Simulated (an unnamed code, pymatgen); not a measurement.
**Powder patterns of Na3Li with pymatgen**

Aim: the powder lines of Na3Li, from the structure by a short script. A made-up structure: cell and coordinates come from a PBE relaxation of a made-up starting structure.

Library: pymatgen 2026.9.24; kinematic powder X-ray diffraction, neutral independent atoms without anomalous dispersion, Lorentz-polarisation factor of an unpolarised beam without monochromator.

## Run 1: Cu Kα1 X-rays, λ = 1.54056 Å

sample.cif:

```cif
data_sample
_cell_length_a 7.24524
_cell_length_b 7.24524
_cell_length_c 5.78714
_cell_angle_alpha 90.0000
_cell_angle_beta 90.0000
_cell_angle_gamma 120.0000
_space_group_name_H-M_alt 'P6_3/mmc'
_space_group_IT_number 194
loop_
_space_group_symop_operation_xyz
  'x,y,z'
  '-x,-y,-z'
  'x-y,x,z+1/2'
  '-x+y,-x,-z+1/2'
  '-y,x-y,z'
  'y,-x+y,-z'
  '-x,-y,z+1/2'
  'x,y,-z+1/2'
  '-x+y,-x,z'
  'x-y,x,-z'
  'y,-x+y,z+1/2'
  '-y,x-y,-z+1/2'
  '-y,-x,-z+1/2'
  'y,x,z+1/2'
  '-x,-x+y,-z'
  'x,x-y,z'
  '-x+y,y,-z+1/2'
  'x-y,-y,z+1/2'
  'y,x,-z'
  '-y,-x,z'
  'x,x-y,-z+1/2'
  '-x,-x+y,z+1/2'
  'x-y,-y,-z'
  '-x+y,y,z'
loop_
_atom_site_label
_atom_site_type_symbol
_atom_site_fract_x
_atom_site_fract_y
_atom_site_fract_z
_atom_site_occupancy
  Na1 Na 0.82937 0.17063 0.750000 1
  Li1 Li 0.666667 0.333333 0.250000 1
```

Contents of run.py:

```python
from pymatgen.analysis.diffraction.xrd import XRDCalculator
from pymatgen.core import Structure

s = Structure.from_file("sample.cif")
print(s.composition.formula, "|", len(s), "sites | density %.3f g/cm^3" % s.density)
calc = XRDCalculator(wavelength="CuKa1", debye_waller_factors={"Na": 1.28, "Li": 1.58})
pat = calc.get_pattern(s, two_theta_range=(0, 50))
print("2theta      d       I   hkl x multiplicity")
for tt, d, i, hkls in zip(pat.x, pat.d_hkls, pat.y, pat.hkls):
    if i >= 0.1:
        print("%7.3f %7.4f %7.2f  " % (tt, d, i) + " ".join("(" + " ".join(map(str, h["hkl"])) + ")x%d" % h["multiplicity"] for h in hkls))
```

```console
$ python run.py
```

```text
Na6 Li2 | 8 sites | density 0.958 g/cm^3
2theta      d       I   hkl x multiplicity
 14.103  6.2746    4.75  (1 0 -1 0)x6
 20.864  4.2540   22.45  (1 0 -1 1)x12
 24.553  3.6226    8.58  (2 -1 -1 0)x6
 28.426  3.1373   24.25  (2 0 -2 0)x6
 30.877  2.8936   25.74  (0 0 0 2)x2
 32.435  2.7581  100.00  (2 0 -2 1)x12
 34.093  2.6276    1.09  (1 0 -1 2)x12
 37.907  2.3716    2.62  (3 -1 -2 0)x12
 39.839  2.2609    4.30  (2 -1 -1 2)x12
 41.099  2.1944    4.28  (3 -1 -2 1)x24
 42.464  2.1270   14.39  (2 0 -2 2)x12
 43.220  2.0915    1.68  (3 0 -3 0)x6
 46.108  1.9670    0.38  (3 0 -3 1)x12
 49.385  1.8439    1.79  (1 0 -1 3)x12
 49.663  1.8342    2.08  (3 -1 -2 2)x24
```

Run time: 1.2 s on 4 threads of Arm Neoverse V2 (shared host), peak memory 0.17 GiB.

15 lines are printed; the strongest is 201 at 32.44° (d = 2.758 Å).

**Reading.** The cell of run 1 is hexagonal, P6_3/mmc. In the true structure no condition holds for general hkl: the lattice is primitive. Further conditions: hhl: l=2n (conditions on zones mark glide planes, those on rows screw axes). Absences alone leave P31c, P-31c, P6_3mc, P-62c and P6_3/mmc; intensities must choose among them. pymatgen writes hexagonal indices with four numbers and prints one member of each family of equal d, which need not be the member that the centring allows; its multiplicities count absent members too.

[Logs are printed without paths, hosts, clocks, repeated set-up lines and the standing remarks that a program may print on its own settings, such as how far it seeks lower states.]

[A formula made up here can match a known compound.]
